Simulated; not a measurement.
# Y (P6_3/mmc, 2 atoms in the cell): zone-centre modes under pressure

Aim: how do the optical modes of Y (P6_3/mmc, 2 atoms in the cell) move with volume?

Method: DFT PBEsol, scalar-relativistic, plane waves, PAW; PAW set soft_1.

### Step 1. Set-up

It takes space group P6_3/mmc (No. 194, hexagonal). The conventional cell has a = 3.647 Å, b = 3.647 Å, c = 5.731 Å, α = 90.00°, β = 90.00°, γ = 120.00°. Nearest to Y lie 12 Y at 3.56 to 3.65 Å.

Coordinates:

```cif
data_structure
_symmetry_space_group_name_H-M 'P6_3/mmc'
_symmetry_Int_Tables_number 194
_cell_length_a 3.6474
_cell_length_b 3.6474
_cell_length_c 5.7306
_cell_angle_alpha 90.000
_cell_angle_beta 90.000
_cell_angle_gamma 120.000
_cell_volume 66.02
loop_
_atom_site_label
_atom_site_type_symbol
_atom_site_symmetry_multiplicity
_atom_site_Wyckoff_symbol
_atom_site_fract_x
_atom_site_fract_y
_atom_site_fract_z
_atom_site_occupancy
Y1 Y 2 c 0.33333 0.66667 0.25000 1
```

### Step 2. Bringing the structure to rest

Harmonic phonons are second derivatives at a point where the forces vanish, and they are wanted at zero stress, so atoms and cell are relaxed first.

Input file input.yaml:

```yaml
crystal:
  lattice:
    - [3.6474, 0.0, 0.0]
    - [-1.8237, 3.1587410578, 0.0]
    - [0.0, 0.0, 5.7306]
  atoms:
    - { symbol: "Y", position: [0.33333333, 0.66666667, 0.25] }
    - { symbol: "Y", position: [0.66666667, 0.33333333, 0.75] }
kpoints:
  mp_grid: { grid: [15, 15, 8] }
hamiltonian:
  xc: pbesol
  pseudopotentials: { kind: paw, paw: { folder: soft_1 }, xc_functional: pbe }
scf:
  occupations: { method: gaussian, width: 0.1 }
output:
  forces: true
  stress: true
  eigenvalues: true
relax:
  adjacent_minimum: "off"
  f_tol: 0.005
  max_steps: 80
  cell: { stress_tol: 0.05 }
```

Command:

```
dft run input.yaml --threads 4 --pin off --max-ram 10240MiB --backend cpu --events-out ev --progress --plain --runs-dir out
```

Numbers of over 12 decimals in the logs are rounded to 6 here.

Log:

```text
Engine: dft, x86_64-unknown-linux-gnu
Pseudopotentials: kind: paw
Pseudopotential: Y, paw, valence charge 11, recommended cutoff 420 eV (normal), soft_1/Y.paw
Functional definition: PBEsol
  exchange = pbesol_x
  correlation = pbesol_c
Crystal: 2 atoms, lattice volume = 66.023 Å³
Basis set: ecut = 420 eV, 1267 PW (Γ), exchange–correlation on 50×50×80 points (8 copies of the dense FFT grid, shifted against one another)
Bands: 15, of which v1, the nominal top of the filled ones, is band 11 counted from 1 (10 counted from 0)
Symmetry: 24 space group operations
Space group: P63/mmc (ITA 194), of the structure as read, at distance tolerance 4.0e-5 Å
k-points: 135 of 1800
Non-local potential: Y, projectors of the file, l = 0: 3, l = 1: 2, l = 2: 2, l = 3: 1
PAW form: soft (Blöchl's): semilocal exchange-correlation on the pseudo side does not see the compensation charge
PAW frozen core: Y, regenerated for the run's functional, and the local potential with it (the file was generated under x = pbe(κ = 0.804, μ = 0.219515), c = pbe(β = 0.066725))
PAW one-centre angular grid: Y, 590 points (default); XC on 64 Gauss nodes
Initial density: superposition of atomic densities (chi_scale 0.1, normalization cell)
Initial wavefunctions: pseudopotential atomic-orbital guess
Functional: x = pbesol(κ = 0.804, μ = 0.123457), c = pbesol(β = 0.046)
SCF iter   1: F=—  HF=-7590.240246 eV  |F-HF|=—  |Δ(HF+E_count)|=         —  Δρ=1.37e-2  dr2=2.03e-1  ethr=3.10e-3  ⟨swp⟩=4.4  Hψ=8841  notcnv=0
preconditioner: auto → Kerker (q_TF=auto, 2.272 Å⁻¹)  [metal: Δε(μ)=0.002 eV  Ē_g=2.590 eV  σ=0.100 eV  W_gap=0.01  n_scr=22 (ndim 8)  ℏωp=11.2 eV  f_vac=0.000  D(μ)=3.79/eV (n_scr^D=34)]
SCF iter   2: F=—  HF=-7590.198355 eV  |F-HF|=—  |Δ(HF+E_count)|=   4.19e-2  Δρ=8.72e-3  dr2=8.15e-2  ethr=9.21e-4  ⟨swp⟩=1.9  Hψ=3353  notcnv=0  defer=14
SCF iter   3: F=—  HF=-7590.172170 eV  |F-HF|=—  |Δ(HF+E_count)|=   2.62e-2  Δρ=1.34e-3  dr2=1.21e-3  ethr=3.71e-4  ⟨swp⟩=3.0  Hψ=4005  notcnv=0  defer=14
SCF iter   4: F=—  HF=-7590.172123 eV  |F-HF|=—  |Δ(HF+E_count)|=   4.73e-5  Δρ=2.04e-4  dr2=2.46e-5  ethr=5.50e-6  ⟨swp⟩=1.8  Hψ=2324  notcnv=0  defer=14
SCF iter   5: F=—  HF=-7590.172115 eV  |F-HF|=—  |Δ(HF+E_count)|=   7.55e-6  Δρ=4.75e-5  dr2=1.00e-6  ethr=1.12e-7  ⟨swp⟩=2.0  Hψ=3499  notcnv=0  defer=14
SCF iter   6: F=-7590.172116 eV  HF=-7590.172116 eV  |F-HF|=5.11e-9  |Δ(HF+E_count)|=   1.29e-7  Δρ=8.20e-6  dr2=3.34e-8  ethr=4.55e-10  ⟨swp⟩=5.3  Hψ=9053  notcnv=0
SCF 1 converged in 6 iterations: F = -7590.172116 eV  dr2 = 3.34e-8
  greatest PAW one-centre occupation: 0.993 electrons in one spin orbital (limit 2), on the Y atom at site 1 (counted from 0), in its partial waves of l = 0
relax step   1: F+E_penalty+E_count = -7590.17211551 eV  Δ(F+E_penalty+E_count) = +0.000e0 eV  max|allowed force component| = 6.939e-17 eV/Å  Δτ_max = 0.0000 Å  P = -2.093 GPa  Ω = 66.023 Å³  (6 SCF iters, dr2 threshold 1.00e-7 eV, accepted)
Crystal: 2 atoms, lattice volume = 62.557 Å³
Basis set: ecut = 420 eV, 1207 PW (Γ), exchange–correlation on 50×50×80 points (8 copies of the dense FFT grid, shifted against one another)
Initial density: handed on by an earlier stage of this run
Initial wavefunctions: those handed on with the density
iter 1 solved again at ethr=1.16e-6 eV; its pass at ethr=3.10e-3 eV (dr2=2.56e-4 eV) is discarded
SCF iter   1: F=—  HF=-7590.196529 eV  |F-HF|=—  |Δ(HF+E_count)|=         —  Δρ=7.85e-4  dr2=2.04e-4  ethr=1.16e-6  ⟨swp⟩=2.0  Hψ=15174  notcnv=0
preconditioner: auto → Kerker (q_TF=auto, 2.292 Å⁻¹)  [metal: Δε(μ)=0.016 eV  Ē_g=2.602 eV  σ=0.100 eV  W_gap=0.09  n_scr=10 (ndim 8)  ℏωp=11.5 eV  f_vac=0.000  D(μ)=3.51/eV (n_scr^D=34)]
SCF iter   2: F=—  HF=-7590.196537 eV  |F-HF|=—  |Δ(HF+E_count)|=   7.85e-6  Δρ=4.36e-4  dr2=6.57e-5  ethr=9.29e-7  ⟨swp⟩=1.0  Hψ=2025  notcnv=0
SCF iter   3: F=—  HF=-7590.196550 eV  |F-HF|=—  |Δ(HF+E_count)|=   1.32e-5  Δρ=4.86e-5  dr2=1.38e-6  ethr=2.99e-7  ⟨swp⟩=2.5  Hψ=3305  notcnv=0
SCF iter   4: F=-7590.196550 eV  HF=-7590.196550 eV  |F-HF|=1.01e-8  |Δ(HF+E_count)|=   1.64e-7  Δρ=8.15e-6  dr2=4.63e-8  ethr=9.09e-10  ⟨swp⟩=5.0  Hψ=9209  notcnv=0
SCF 2 converged in 4 iterations: F = -7590.196550 eV  dr2 = 4.63e-8
relax step   2: F+E_penalty+E_count = -7590.19655009 eV  Δ(F+E_penalty+E_count) = -2.443e-2 eV  max|allowed force component| = 7.401e-17 eV/Å  Δτ_max = 0.0000 Å  P = +0.040 GPa  Ω = 62.557 Å³  energy of the carried Pulay correction = +8.890e-5 eV  (4 SCF iters, dr2 threshold 2.00e-7 eV, accepted)
Crystal: 2 atoms, lattice volume = 62.608 Å³
iter 1 solved again at ethr=4.53e-8 eV; its pass at ethr=3.10e-3 eV (dr2=9.96e-6 eV) is discarded
SCF iter   1: F=—  HF=-7590.196631 eV  |F-HF|=—  |Δ(HF+E_count)|=         —  Δρ=6.01e-5  dr2=1.65e-6  ethr=4.53e-8  ⟨swp⟩=3.1  Hψ=14449  notcnv=0
preconditioner: auto → Kerker (q_TF=auto, 2.292 Å⁻¹)  [metal: Δε(μ)=0.021 eV  Ē_g=2.601 eV  σ=0.100 eV  W_gap=0.12  n_scr=10 (ndim 8)  ℏωp=11.5 eV  f_vac=0.000  D(μ)=3.48/eV (n_scr^D=34)]
SCF iter   2: F=—  HF=-7590.196631 eV  |F-HF|=—  |Δ(HF+E_count)|=   2.85e-7  Δρ=3.66e-5  dr2=6.48e-7  ethr=7.48e-9  ⟨swp⟩=1.1  Hψ=2041  notcnv=0
SCF iter   3: F=-7590.196631 eV  HF=-7590.196631 eV  |F-HF|=3.75e-10  |Δ(HF+E_count)|=   4.17e-8  Δρ=3.20e-6  dr2=4.55e-9  ethr=1.23e-10  ⟨swp⟩=3.0  Hψ=7993  notcnv=0
SCF 3 converged in 3 iterations: F = -7590.196631 eV  dr2 = 4.55e-9
relax step   3: F+E_penalty+E_count = -7590.19663116 eV  Δ(F+E_penalty+E_count) = -8.107e-5 eV  max|allowed force component| = 5.551e-17 eV/Å  Δτ_max = 0.0000 Å  P = +0.008 GPa  Ω = 62.608 Å³  energy of the carried Pulay correction = +8.757e-5 eV  (3 SCF iters, dr2 threshold 2.71e-8 eV, accepted)
Initial wavefunctions: pseudopotential atomic-orbital guess (no wavefunctions were taken with the density)
iter 1 solved again at ethr=1.92e-7 eV; its pass at ethr=3.10e-3 eV (dr2=4.23e-5 eV) is discarded
SCF iter   1: F=—  HF=-7590.196536 eV  |F-HF|=—  |Δ(HF+E_count)|=         —  Δρ=1.92e-5  dr2=3.01e-8  ethr=1.92e-7  ⟨swp⟩=3.1  Hψ=15162  notcnv=0
SCF iter   2: F=—  HF=-7590.196537 eV  |F-HF|=—  |Δ(HF+E_count)|=   8.43e-7  Δρ=9.80e-6  dr2=8.45e-9  ethr=1.37e-10  ⟨swp⟩=2.0  Hψ=3451  notcnv=0
SCF iter   3: F=—  HF=-7590.196537 eV  |F-HF|=—  |Δ(HF+E_count)|=   4.27e-9  Δρ=5.00e-7  dr2=1.38e-10  ethr=3.84e-11  ⟨swp⟩=2.0  Hψ=3498  notcnv=0
SCF iter   4: F=-7590.196537 eV  HF=-7590.196537 eV  |F-HF|=4.55e-12  |Δ(HF+E_count)|=  2.64e-11  Δρ=1.51e-7  dr2=1.04e-11  ethr=1.00e-12  ⟨swp⟩=6.0  Hψ=9083  notcnv=0
SCF 4 converged in 4 iterations: F = -7590.196537 eV  dr2 = 1.04e-11
relax step   4: F+E_penalty+E_count = -7590.19653684 eV  Δ(F+E_penalty+E_count) = +9.432e-5 eV  max|allowed force component| = 7.401e-17 eV/Å  Δτ_max = 0.0000 Å  P = +0.008 GPa  Ω = 62.608 Å³  stress off target by 2.65e-2 GPa  SCF on the basis re-selected at this cell (its energy is not comparable with the rows above)  (4 SCF iters)
basis re-selected at this cell: Δ(F+E_penalty+E_count) = +9.432e-5 eV, ΔP = +0.000 GPa vs the last step (what re-selecting the basis moved, of the pressure what is left beyond the Pulay correction that the steps carried, after the strain that the cell walked since its last selection, with what the two solves' SCF thresholds leave and, on support functions, any second-order correction that the steps lacked; it is no m [...]
SCF converged after 4 iterations
Free energy (F): -7590.196537 eV
Harris-Foulkes:  -7590.196537 eV  (|F-HF|=4.55e-12)
Internal energy: -7590.179123 eV  (E = F + TS)
E sigma→0 (E₀):  -7590.187830 eV
Entropy (-TS):   -0.017414 eV (-8.707 meV/atom)
Fermi energy:    9.806018 eV
--- Per-component energies (eV) ---
  E_band       = -230.314775
  E_kinetic    = 631.607630
  E_local      = -1172.381974  (includes V_loc(G=0)·N_el)
  E_nonlocal   = 57.284527
  E_hartree    = 370.683898
  E_xc         = -353.833112
  E_vxc        = -408.985159  (∫ρ·V_xc dr)
  E_paw        = -5527.702504  (= ΣΔE_a)
  E_vpaw       = -79.207598  (= ΣTr[D̂ρ^β])
  E_aug_tail   = 0.000046  (compensation charges beyond the density's cutoff)
  E_ewald      = -1596.135180
  E_core_change = 0.297547  (= ΣΔE_core)
  E_smearing   = -0.017414  (= −TS)
  E_closure    = 0.000000  (closes the sum)
  Σ components = -7590.196537   (vs F -7590.196537, Δ=0.00e0)
--- Forces (eV/Å), atoms counted from 1 ---
  atom   1  Y     -0.00000000     0.00000000     0.00000000
  atom   2  Y      0.00000000    -0.00000000    -0.00000000
  max |Σ_I F_I| component: 9.25e-18 eV/Å
--- Stress (GPa, compression-positive) ---
        0.025829      -0.000000      -0.000000
       -0.000000       0.025829       0.000000
       -0.000000       0.000000      -0.026500
  P = ⅓ Tr σ = 0.0084 GPa (0.084 kbar)
--- Band table (eV; the first three rows and the last of 135) ---
  k-point 0: bands = [... 7 lower, -12.2955, 5.0807, 7.8940, 10.9318, 11.5748, 11.5748, 11.9912, 12.2404]
  k-point 1: bands = [... 7 lower, -12.3249, 5.1904, 7.8365, 10.8095, 11.5044, 11.5044, 11.8828, 12.1396]
  k-point 2: bands = [... 7 lower, -12.3594, 5.5078, 7.6160, 10.6103, 11.4057, 11.4057, 11.5886, 11.9074]
  k-point 134: bands = [... 7 lower, -12.4150, 9.3997, 9.3997, 9.4073, 9.4073, 10.2877, 10.2877, 12.6662]
--- Relaxed structure (3 steps of the walk, 3 accepted, 1 SCFs on fresh bases) ---
  F+E_penalty+E_count = -7590.19653684 eV   max|allowed force component| = 7.401e-17 eV/Å   (the final SCF, on the basis selected at the relaxed cell)
  cell:  # Å, volume = 62.6076 Å³
    - [3.597888, 0, 0]
    - [-1.798944, 3.115862, -2.281296583700204e-18]
    - [0, -4.138736909233524e-18, 5.584721]
  atoms:
    - { symbol: Y, position: [0.333333, 0.666667, 0.250000] }
    - { symbol: Y, position: [0.666667, 0.333333, 0.75] }
```

The job ended after 4.2 s (4 threads of INTEL XEON PLATINUM 8581C at 2.30GHz (Emerald Rapids), shared host; peak memory 0.49 GiB).

Relaxation path:

| step | energy less that of the first step (eV) | largest force component (eV/Å) | pressure (GPa) | volume (Å³) |
| --- | --- | --- | --- | --- |
| 1 | 0.0000 | 0.0000 | -2.09 | 66.02 |
| 2 | -0.0244 | 0.0000 | 0.04 | 62.56 |
| 3 | -0.0245 | 0.0000 | 0.01 | 62.61 |
| 4* | -0.0244 | 0.0000 | 0.01 | 62.61 |

Relaxation steps marked * repeat the geometry before them on a plane-wave basis chosen anew for their cell, so energy and pressure can jump there.

Forces are held to the 24 operations that the run works with; a distortion that breaks them can't arise in this run.

```csv
"conventional cell, symmetrised",before,after,change
a (Å),3.647,3.598,-1.4 %
b (Å),3.647,3.598,-1.4 %
c (Å),5.731,5.585,-2.5 %
volume (Å³/atom),33.01,31.30,-5.2 %
```

Final coordinates:

```
Y
1.0
     3.59789    0.00000    0.00000
    -1.79894    3.11586    0.00000
     0.00000    0.00000    5.58472
Y
2
Direct
  0.33333 0.66667 0.25000
  0.66667 0.33333 0.75000
```

This step gave:

| Item | Value |
| --- | --- |
| pressure | 0.008386 GPa |
| volume per atom | 31.30 Å³ |
| gap on the k-mesh | 0 eV |

In this step the volume went from 33.01 to 31.30 Å³/atom.

### Step 3. Tight relaxation

Phonons need small forces and stress, so the relaxation is finished with tight tolerances on 15×15×8 k points.

input.yaml, the sections that differ from step 2:

```yaml
crystal:
  lattice:
    - [3.5978876888, 0.0, 0.0]
    - [-1.7989438444, 3.1158621384, 0.0]
    - [0.0, 0.0, 5.58472053]
  atoms:
    - { symbol: "Y", position: [0.3333333333, 0.6666666667, 0.25] }
    - { symbol: "Y", position: [0.6666666667, 0.3333333333, 0.75] }
scf:
  occupations: { method: methfessel_paxton, width: 0.2 }
relax:
  adjacent_minimum: "off"
  f_tol: 0.001
  max_steps: 60
  cell: { stress_tol: 0.01 }
# kpoints, hamiltonian, output: as in step 2
```

Log:

```text
[...]
Crystal: 2 atoms, lattice volume = 62.608 Å³
Basis set: ecut = 420 eV, 1207 PW (Γ), exchange–correlation on 50×50×80 points (8 copies of the dense FFT grid, shifted against one another)
Bands: 15, of which v1, the nominal top of the filled ones, is band 11 counted from 1 (10 counted from 0)
Symmetry: 24 space group operations
[...]
k-points: 135 of 1800
[...]
k-point 134: bands = [... 7 lower, -12.4129, 9.4011, 9.4011, 9.4088, 9.4088, 10.2889, 10.2889, 12.6694]
--- Relaxed structure (2 steps of the walk, 2 accepted, 1 SCFs on fresh bases) ---
[...]
cell:  # Å, volume = 62.5980 Å³
    - [3.598501, 0.0, 0.0]
    - [-1.799250, 3.116393, 0.0]
    - [0.0, 0.0, 5.581963]
  atoms:
    - { symbol: Y, position: [0.333333, 0.666667, 0.250000] }
    - { symbol: Y, position: [0.666667, 0.333333, 0.750000] }
[key lines of the parts left out:]
SCF converged after 5 iterations
Free energy (F): -7590.186874 eV
Fermi energy:    9.809666 eV
P = ⅓ Tr σ = 0.0013 GPa (0.013 kbar)
```

The job ended after 3.1 s (4 threads; peak memory 0.5 GiB; 11 s of CPU time).

Little changed from the start: no atom moved by 0.005 Å and no cell edge by 0.1 %.

This step gave:

```yaml
pressure: 0.001299 GPa
```

The forces vanish by symmetry and the pressure is 0.001 GPa, within the tolerances set. The cell now holds 31.30 Å³/atom.

### Step 4. Modes at rest

Phonons follow from the second derivative of the energy, found here by linear response.

The modes at rest are the reference of the series.

input.yaml, the sections that differ from step 3:

```yaml
crystal:
  lattice:
    - [3.5985008797, 0.0, 0.0]
    - [-1.7992504399, 3.1163931774, 0.0]
    - [0.0, 0.0, 5.5819626655]
  atoms:
    - { symbol: "Y", position: [0.3333333333, 0.6666666667, 0.25] }
    - { symbol: "Y", position: [0.6666666667, 0.3333333333, 0.75] }
output:
  eigenvalues: true
phonons:
  method: dfpt
# kpoints, hamiltonian, scf: as in step 3
# relax: removed
```

Log:

```text
zone centre: on kpoints.mp_grid the ground state, and the responses unless they are solved on pairs of k-points, stand on 320 of the mesh's 1800 k-points, reduced under 4 symmetry operations, with k and −k counted as one. Each operation leaves every solved displacement unchanged or reverses it
[...]
Crystal: 2 atoms, lattice volume = 62.598 Å³
Basis set: ecut = 420 eV, 1207 PW (Γ), exchange–correlation on 50×50×80 points (8 copies of the dense FFT grid, shifted against one another)
Bands: 15, of which v1, the nominal top of the filled ones, is band 11 counted from 1 (10 counted from 0)
Symmetry: 24 space group operations
k-points: 320 of 1800 (irreducible under 4 space group operations, time reversal used)
[...]
SCF iter   1: F=—  HF=-7590.252088 eV  |F-HF|=—  |Δ(HF+E_count)|=         —  Δρ=1.39e-2  dr2=1.89e-1  ethr=3.10e-3  ⟨swp⟩=4.4  Hψ=20371  notcnv=0
[...]
SCF iter   8: F=-7590.186874 eV  HF=-7590.186874 eV  |F-HF|=9.09e-13  |Δ(HF+E_count)|=  1.33e-10  S|Δr|=    0.00e0  Δρ=1.28e-7  dr2=7.62e-12  ethr=1.00e-12  ⟨swp⟩=4.1  Hψ=23632  notcnv=0
the search or the solves at the SCF's close seem to have found levels that the self-consistency loop had missed (the run counts 3). By its estimate they hold under 1e-12 electrons; where the run keeps them, the occupations were computed again with them
SCF 1 converged in 8 iterations: F = -7590.186874 eV  dr2 = 7.62e-12
[...]
DFPT response loops at Γ: preconditioner auto → Kerker (q_TF=auto, 2.292 Å⁻¹) (partly filled bands, converged f_vac=0.000); β = 1.00, the filter's whole step (`scf.mixing.beta` (0.50) is not read by the response loops under this deck's `scf.mixing.preconditioner`; to damp them name `kerker` or `kerker_dos`, under which they read `scf.mixing.beta`, and type it under 1.00, their step now; both keys bind the ground state too); Broyden in place of MSR1
SCF converged after 8 iterations
[...]
Free energy (F): -7590.186874 eV
[...]
Internal energy: -7590.184987 eV  (E = F + TS)
E sigma→0 (E₀):  -7590.186402 eV
Entropy (-TS):   -0.001887 eV (-0.943 meV/atom)
Fermi energy:    9.809666 eV
[...]
--- Band table (eV; the first three rows and the last of 320) ---
  k-point 0: bands = [... 7 lower, -12.2932, 5.0823, 7.8959, 10.9389, 11.5751, 11.5751, 11.9978, 12.2421]
  k-point 1: bands = [... 7 lower, -12.3227, 5.1922, 7.8388, 10.8159, 11.5042, 11.5042, 11.8892, 12.1408]
  k-point 2: bands = [... 7 lower, -12.3582, 5.5099, 7.6189, 10.6153, 11.4050, 11.4050, 11.5944, 11.9078]
  k-point 319: bands = [... 7 lower, -12.4275, 8.4370, 8.4370, 9.9670, 9.9670, 10.5853, 10.5853, 12.4100]
--- Phonons (Γ-DFPT): 2 representative perturbations + reference, on 320 of 1800 k-points (Σ response iterations 6) ---
  k mesh reduced under 4 symmetry operations, with k and −k counted as one. Each operation leaves every solved displacement unchanged or reverses it
  ASR residual: 2.400e-5 → 0.000e0 eV/Å²; symmetrization residual: 1.517e-10 eV/Å²
  ASR residual per site (eV/Å²): 2.40e-5 2.40e-5
  Γ frequencies (cm⁻¹): 0.00 0.00 0.00 89.97 89.97 154.24
  non-analytic LO–TO correction: not included (Born effective charges unavailable; polar crystals: no LO–TO splitting at Γ)
```

It took 13 s on 4 threads; peak memory 1.1 GiB; 47 s of CPU time.

This step gave:

* sum-rule residual before enforcement: 2.40e-5 eV/Å²
* point group: 6/mmm
* highest optical mode at the zone centre (no LO-TO term): 154.2 cm⁻¹
* lowest optical zone-centre mode: 89.97 cm⁻¹

Patterns of degenerate modes are one choice out of their space. Modes at Γ:

```
mode  frequency (cm⁻¹)  symmetry
   1               0.0  acoustic
   2               0.0  acoustic
   3               0.0  acoustic
   4              90.0       E2g
   5              90.0       E2g
   6             154.2       B1g
```

Displacements in mode 4 (90.0 cm⁻¹), the largest set to 1:
```
Y1   1.00  0.00  0.00
Y2  -1.00  0.00  0.00
```

Displacements in mode 6 (154.2 cm⁻¹), the largest set to 1:
```
Y1   0.00  0.00  1.00
Y2   0.00  0.00 -1.00
```

Before it was imposed, the acoustic sum rule was missed by 2.4e-5 eV/Å². Small misses are needed for a sound result but don't prove that mesh and cutoff are converged. The lowest optical mode is real, 90.0 cm⁻¹.

### Step 5. Relaxation of a member: 1.06 times the volume at rest

The cell is set to 1.06 times the volume at rest, and shape and atoms relax at that volume.

input.yaml, the sections that differ from step 4:

```yaml
crystal:
  lattice:
    - [3.6700726504, 0.0, 0.0]
    - [-1.8350363252, 3.178376149, 0.0]
    - [0.0, 0.0, 5.6883550559]
  atoms:
    - { symbol: "Y", position: [0.3333333333, 0.6666666667, 0.25] }
    - { symbol: "Y", position: [0.6666666667, 0.3333333333, 0.75] }
output:
  forces: true
  stress: true
  eigenvalues: true
relax:
  adjacent_minimum: "off"
  f_tol: 0.001
  max_steps: 60
  cell: { stress_tol: 0.01, fix: [volume] }
# kpoints, hamiltonian, scf: as in step 4
# phonons: removed
```

Log:

```text
[...]
Crystal: 2 atoms, lattice volume = 66.354 Å³
Basis set: ecut = 420 eV, 1267 PW (Γ), exchange–correlation on 50×50×80 points (8 copies of the dense FFT grid, shifted against one another)
Bands: 15, of which v1, the nominal top of the filled ones, is band 11 counted from 1 (10 counted from 0)
Symmetry: 24 space group operations
[...]
k-points: 135 of 1800
[...]
k-point 134: bands = [... 7 lower, -13.2531, 8.7638, 8.7638, 8.7666, 8.7666, 9.5461, 9.5461, 11.8861]
--- Relaxed structure (1 steps of the walk, 1 accepted, 1 SCFs on fresh bases) ---
[...]
cell:  # Å, volume = 66.3539 Å³
    - [3.670073, 0.0, 0.0]
    - [-1.835036, 3.178376, 0.0]
    - [0.0, 0.0, 5.6883550559]
  atoms:
    - { symbol: Y, position: [0.333333, 0.666667, 0.250000] }
    - { symbol: Y, position: [0.666667, 0.333333, 0.750000] }
[key lines of the parts left out:]
SCF converged after 6 iterations
Free energy (F): -7590.159140 eV
Fermi energy:    9.142065 eV
P = ⅓ Tr σ = -2.2798 GPa (-22.798 kbar)
```

It took 2.2 s on 4 threads; peak memory 0.49 GiB; 7.8 s of CPU time.

Little changed from the start: no atom moved by 0.005 Å and no cell edge by 0.1 %.

Numbers from this step:

| Item | Value |
| --- | --- |
| pressure | -2.280 GPa |
| volume per atom | 33.18 Å³ |

The forces vanish by symmetry, at a pressure of -2.28 GPa.

(Continued in part 2 of 2.)

[Logs are printed without paths, hosts, clocks, repeated set-up lines and the standing remarks that a program may print on its own settings, such as how far it seeks lower states.]

[Hosts, paths, dates, database ids (printed as entryN), source tags and the programs' standing remarks are cut or masked in the printed files.]
